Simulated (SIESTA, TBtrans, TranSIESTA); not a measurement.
# 2 layers of graphene between Ni(111) leads, 3.2 Å off each face: electron transport, part 4 of 4

Aim: the magnetoresistance of 2 layers of graphene between Ni(111) leads, 3.2 Å off each face. The current runs along the third cell vector; the first and last atoms are layers of the leads.

SIESTA 5.4.2, TranSIESTA 5.4.2 and TBtrans 5.4.2; LDA, numerical atomic orbitals (SZP), PseudoDojo norm-conserving files converted to PSML; Green functions with half-infinite leads (the session's first sound run).

So far, conductance (G₀): step 4 (transmission at zero bias, case parallel) 0.0107.

### Step 6. The junction at zero bias, case antiparallel

This step: LDA, numerical atomic orbitals (SZP), PseudoDojo norm-conserving files converted to PSML; open system by non-equilibrium Green functions (TranSIESTA 5.4.2).

System of this step: 2 layers of graphene between Ni(111) leads, 3.2 Å off each face, antiparallel. The cell holds 24 atoms: 20 Ni and 4 C. Its edges and angles: a = 2.489 Å, b = 2.489 Å, c = 48.343 Å, α = 90.0°, β = 90.0°, γ = 60.0°. Regions: left electrode layer, 6 atoms (6 Ni); scattering region, 12 atoms (8 Ni and 4 C); right electrode layer, 6 atoms (6 Ni). The structure's axis is c.

Changed here: antiparallel.

The input, DEV.fdf:

```
SystemLabel DEV
NumberOfAtoms 24
NumberOfSpecies 2
%block ChemicalSpeciesLabel
  1 28 Ni
  2 6 C
%endblock ChemicalSpeciesLabel
LatticeConstant 1.0 Ang
%block LatticeVectors
  2.489016 0.000000 0.000000
  1.244508 2.155551 0.000000
  0.000000 0.000000 48.343186
%endblock LatticeVectors
AtomicCoordinatesFormat Ang
%block AtomicCoordinatesAndAtomicSpecies
  0.000000 0.000000 1.016136 1
  1.244508 0.718517 3.048409 1
  2.489016 1.437034 5.080682 1
  0.000000 0.000000 7.112955 1
  1.244508 0.718517 9.145228 1
  2.489016 1.437034 11.177501 1
  0.000000 0.000000 13.209774 1
  1.244508 0.718517 15.242047 1
  2.489016 1.437034 17.274320 1
  2.489016 1.437034 20.474320 2
  0.000000 0.000000 20.474320 2
  1.244508 0.718517 23.804320 2
  2.489016 1.437034 23.804320 2
  1.244508 0.718517 27.004320 1
  2.489016 1.437034 29.036593 1
  0.000000 0.000000 31.068866 1
  1.244508 0.718517 33.101139 1
  2.489016 1.437034 35.133412 1
  0.000000 0.000000 37.165685 1
  1.244508 0.718517 39.197958 1
  2.489016 1.437034 41.230231 1
  0.000000 0.000000 43.262504 1
  1.244508 0.718517 45.294777 1
  2.489016 1.437034 47.327050 1
%endblock AtomicCoordinatesAndAtomicSpecies
%block DM.InitSpin
  1 0.70
  2 0.70
  3 0.70
  4 0.70
  5 0.70
  6 0.70
  7 0.70
  8 0.70
  9 0.70
  14 -0.70
  15 -0.70
  16 -0.70
  17 -0.70
  18 -0.70
  19 -0.70
  20 -0.70
  21 -0.70
  22 -0.70
  23 -0.70
  24 -0.70
%endblock DM.InitSpin
XC.Functional LDA
XC.Authors PW92
PAO.BasisSize SZP
PAO.EnergyShift 0.01 Ry
PAO.SplitNorm 0.15
Mesh.Cutoff 300 Ry
ElectronicTemperature 300 K
Spin polarized
MaxSCFIterations 200
SCF.MustConverge true
SCF.DM.Tolerance 0.002
SCF.H.Tolerance 0.03 eV
TS.SCF.DM.Tolerance 0.0001
TS.SCF.H.Tolerance 2.205e-04 Ry
SCF.Mixer.Method Pulay
SCF.Mixer.Weight 0.05
SCF.Mixer.History 10
WriteMullikenPop 1
%block kgrid.MonkhorstPack
  10 0 0 0.0
  0 10 0 0.0
  0 0 2 0.0
%endblock kgrid.MonkhorstPack
%block TS.Elecs
  Left
  Right
%endblock TS.Elecs
%block TS.Elec.Left
  HS ELEC.TSHS
  DM-init bulk
  chemical-potential Left
  semi-inf-direction -A3
  electrode-position 1
  bulk true
  Eta 0.0001 eV
  Out-of-core true
  tbt.Out-of-core false
%endblock TS.Elec.Left
%block TS.Elec.Right
  HS ELECR.TSHS
  DM-init bulk
  chemical-potential Right
  semi-inf-direction +A3
  electrode-position end -1
  bulk true
  Eta 0.0001 eV
  Out-of-core true
  tbt.Out-of-core false
%endblock TS.Elec.Right
%block TS.ChemPots
  Left
  Right
%endblock TS.ChemPots
%block TS.ChemPot.Left
  mu V/2
  contour.eq
    begin
      C-Left
      T-Left
    end
%endblock TS.ChemPot.Left
%block TS.Contour.C-Left
  part circle
  from -130.0 eV + V/2 to -10 kT + V/2
  points 40
  method g-legendre
%endblock TS.Contour.C-Left
%block TS.Contour.T-Left
  part tail
  from prev to inf
  points 10
  method g-fermi
%endblock TS.Contour.T-Left
%block TS.ChemPot.Right
  mu -V/2
  contour.eq
    begin
      C-Right
      T-Right
    end
%endblock TS.ChemPot.Right
%block TS.Contour.C-Right
  part circle
  from -130.0 eV - V/2 to -10 kT - V/2
  points 40
  method g-legendre
%endblock TS.Contour.C-Right
%block TS.Contour.T-Right
  part tail
  from prev to inf
  points 10
  method g-fermi
%endblock TS.Contour.T-Right
TS.Elecs.Neglect.Principal true
TS.Contours.Eq.Pole 2.5 eV
%block TS.Contours.nEq
  neq
%endblock TS.Contours.nEq
%block TS.Contour.nEq.neq
  part line
  from -|V|/2 - 5 kT to |V|/2 + 5 kT
  delta 0.02 eV
  method mid-rule
%endblock TS.Contour.nEq.neq
Diag.ParallelOverK true
SaveElectrostaticPotential true
DM.UseSaveDM true
SolutionMethod transiesta
TS.Voltage 0 eV
TS.SCF.dQ.Converge false
TS.Contours.nEq.Eta 0.005 eV
```

On the command line:

```console
> OMP_NUM_THREADS=1 mpirun -n 4 siesta DEV.fdf > antiparallel.scf0.out
```

The log of the run:

```text
[...]
initatomlists: Number of atoms, orbitals, and projectors:     24   296   392
siesta: k-grid: Number of k-points = 116
ts: Voltage                                         =    0.0000 Volts
Attempting to read DM, EDM from TSDE file... Failed...
Attempting to read DM from file... Failed...
InitMesh: MESH = 24 x 24 x 512 = 294912
[...]
iscf     Eharris(eV)        E_KS(eV)     FreeEng(eV)     dDmax    Ef(eV) dHmax(eV)
[...]
ts-scf:   17  -108983.271649  -108983.269889  -108983.269889  0.000036 -4.002376  0.010089
[...]
ts-scf:   19  -108983.271890  -108983.271152  -108983.271152  0.000020 -4.002376  0.004284
ts-q:   159.800   107.795     0.200   107.795     0.203 -0.208E-02 -0.140E+01
ts-scf:   20  -108983.271049  -108983.271096  -108983.271096  0.000007 -4.002376  0.002558
[...]
SCF Convergence by DM+H criterion
max |DM_out - DM_in|         :     0.0000074559
max |H_out - H_in|      (eV) :     0.0025579101
     Q(TS) - Q(dev)          :    -0.0020824124
SCF cycle converged after 20 iterations
Total charge                  [Q]  :    187.29650    188.70142    375.99792
Excess charge                [dQ]  : -2.08241E-03
siesta:         Total =  -91859.864321
siesta:         Fermi =      -4.002376
Job completed
```

It took 23 min on 4 MPI ranks of Arm Neoverse V1, shared host; peak memory 0.91 GiB.

Numbers from this step:

- orbitals: 296
- excess charge of the open region: -0.00208 e

Mulliken moment by atom:

| atom | Mulliken moment (μB) |
| --- | --- |
| Ni1 | 0.706 |
| Ni2 | 0.706 |
| Ni3 | 0.706 |
| Ni4 | 0.706 |
| Ni5 | 0.706 |
| Ni6 | 0.708 |
| Ni7 | 0.712 |
| Ni8 | 0.751 |
| Ni9 | 0.786 |
| C10 | -0.009 |
| C11 | -0.008 |
| C12 | 0.008 |
| C13 | 0.010 |
| Ni14 | -0.787 |
| Ni15 | -0.749 |
| Ni16 | -0.714 |
| Ni17 | -0.704 |
| Ni18 | -0.704 |
| Ni19 | -0.707 |
| Ni20 | -0.706 |
| Ni21 | -0.706 |
| Ni22 | -0.706 |
| Ni23 | -0.706 |
| Ni24 | -0.706 |

The open region is not held to a fixed charge; it ends 0.0021 electron under neutrality, which is small.

### Step 7. T(E) at 0 V, case antiparallel

This step: LDA, numerical atomic orbitals (SZP), PseudoDojo norm-conserving files converted to PSML; open system by non-equilibrium Green functions (TBtrans 5.4.2).

The input, TBT.fdf:

```
TS.Voltage 0 eV
%block TBT.k
  20 0 0 0.0
  0 20 0 0.0
  0 0 1 0.0
%endblock TBT.k
%block TBT.Contour.line
  from -1.02 eV to 1.02 eV
  delta 0.04 eV
  method mid-rule
%endblock TBT.Contour.line
TBT.T.Bulk true
TBT.DOS.Gf true
TBT.T.Eig 0
TBT.Elecs.Eta 0.0001 eV
%include DEV.fdf
```

On the command line:

```console
> OMP_NUM_THREADS=1 mpirun -n 4 tbtrans TBT.fdf > antiparallel.tbt0.out
```

The log of the run:

```text
[set-up: chosen lines alone; mixer, timer, moment and ruler lines and repeats of a warning are left out throughout]
                           *  WELCOME TO TBtrans  *
reinit: Reading from file TBT.fdf
reinit: System Label: DEV
tbt: Number of transport k-points = 202
tbt: Electronic temperature (reference)             =  300.0000 K
tbt: No applied bias
tbt:           >> Electrodes <<
tbt: >> Left
tbt:   Chemical shift                               =    0.000000 eV
tbt:   Electronic temperature                       =  300.000000 K
[...]
Left principal cell is perfect!
 Right principal cell is perfect!
Region (12): [A]-device
  [ 7 -- 18 ]
  [ 1 -- 6 ]
  [ 7 -- 9 ]
  [ 19 -- 24 ]
  [ 16 -- 18 ]
Region (6): [TRI] device region
tbt: [memory] sum of electrode and sparse: 5.461 MB
tbt: Estimated file size of DEV.TBT_UP.nc: 11.762 MB
[...]
Currents (ensure entire Fermi function window):
Left -> Right, V [V] / I [A]:  0.00000     V /  0.00000     A
Left -> Right, V [V] / P [W]:  0.00000     V /  0.00000     W
[...]
tbt: Estimated file size of DEV.TBT_DN.nc: 11.762 MB
[...]
Currents (ensure entire Fermi function window):
Left -> Right, V [V] / I [A]:  0.00000     V /  0.00000     A
Left -> Right, V [V] / P [W]:  0.00000     V /  0.00000     W
```

Run time: 4 min. Hardware: 4 MPI ranks; peak memory 0.27 GiB.

This step gave:

```yaml
transmission_of_spin_up: 0.001142
transmission_of_spin_down: 0.001169
conductance: 0.001151 G₀
conductance_per_area: 1.66e12 S/m²
```

Each spin. Table of transmission by energy, zero at the Fermi level:

| energy (eV) | up | down |
| --- | --- | --- |
| -1.000 | 0.00269 | 0.00287 |
| -0.960 | 0.00433 | 0.00448 |
| -0.880 | 0.00466 | 0.00543 |
| -0.840 | 0.00554 | 0.00838 |
| -0.800 | 0.00470 | 0.00694 |
| -0.720 | 0.00314 | 0.00387 |
| -0.680 | 0.00334 | 0.00370 |
| -0.640 | 0.00405 | 0.00423 |
| -0.560 | 0.00287 | 0.00309 |
| -0.520 | 0.00187 | 0.00198 |
| -0.440 | 0.00187 | 0.00186 |
| -0.400 | 0.00506 | 0.00503 |
| -0.360 | 0.00434 | 0.00456 |
| -0.280 | 0.00189 | 0.00202 |
| -0.240 | 0.00159 | 0.00166 |
| -0.200 | 0.00159 | 0.00160 |
| -0.120 | 0.00134 | 0.00135 |
| -0.080 | 0.00128 | 0.00132 |
| -0.040 | 0.00106 | 0.00109 |
| 0.000 | 0.00114 | 0.00117 |
| 0.040 | 0.00113 | 0.00118 |
| 0.080 | 0.00114 | 0.00118 |
| 0.120 | 0.00104 | 0.00109 |
| 0.200 | 0.00115 | 0.00108 |
| 0.240 | 0.00104 | 0.00108 |
| 0.280 | 0.00105 | 0.00107 |
| 0.360 | 0.00113 | 0.00169 |
| 0.400 | 9.9e-4 | 0.00121 |
| 0.440 | 0.00105 | 0.00147 |
| 0.520 | 0.00131 | 0.00264 |
| 0.560 | 0.00169 | 0.00375 |
| 0.640 | 0.00369 | 0.00871 |
| 0.680 | 0.00651 | 0.0142 |
| 0.720 | 0.0117 | 0.0225 |
| 0.800 | 0.0293 | 0.0368 |
| 0.840 | 0.0327 | 0.0374 |
| 0.880 | 0.0269 | 0.0370 |
| 0.960 | 0.0254 | 0.0509 |
| 1.000 | 0.0354 | 0.0574 |

The conductance is 0.00115 G0, 0.11 times that of the case parallel. Per area that is a resistance of 0.602 Ω µm².

### Step 8. Magnetoresistance

This step: magnetoresistance from the two alignments (SIESTA post-processed).

The two alignments give the magnetoresistance, (G parallel − G antiparallel) / G antiparallel.

Numbers from this step:

| Item | Value |
| --- | --- |
| conductance, parallel | 0.01075 G₀ |
| conductance, antiparallel | 0.001151 G₀ |
| magnetoresistance | 833.7 % |

### Step 9. Outcome

- conductance, parallel: 0.0107 G₀
- conductance, antiparallel: 0.00115 G₀
- magnetoresistance: 834 %

**Reading.** Turning one lead's moments takes the conductance from 0.0107 to 0.00115 G0, a magnetoresistance of (0.01075 − 0.001151) / 0.001151 = 834 %. In the case parallel the junction passes 0.87 % of what the lead's channels allow. Its spin polarisation (up − down)/(up + down) at the Fermi level is -92 %, and it runs from -94 to -86 % within 0.08 eV. The geometry stands as built, unrelaxed; at zero bias the first case bears forces up to 0.58 eV/Å on atoms away from the electrode layers. In the case antiparallel T(E), summed over spins, doesn't run one way near the Fermi level; it lies from 0.0022 to 0.0026 within 0.08 eV. The transverse mesh and the energy step were not refined, so the conductance is not shown to be converged. TranSIESTA warns that the electrodes have fewer than the 20 k-points along the current that it recommends. The spacings between layers are typed values. Moments are collinear throughout. Of the session's 8 records, 1 is not shown: repeated electrode runs and relaxations, cycles of the same form as earlier ones, some side tests of settings, or summaries that rest on unsound runs.

[Logs are printed without paths, hosts, clocks, repeated set-up lines and the standing remarks that a program may print on its own settings, such as how far it seeks lower states.]

[Hosts, paths, dates, database ids (printed as entryN), source tags and the programs' standing remarks are cut or masked in the printed files.]

[The hand estimate by Mott's formula is printed only where it lies within 25 % of the full integral.]
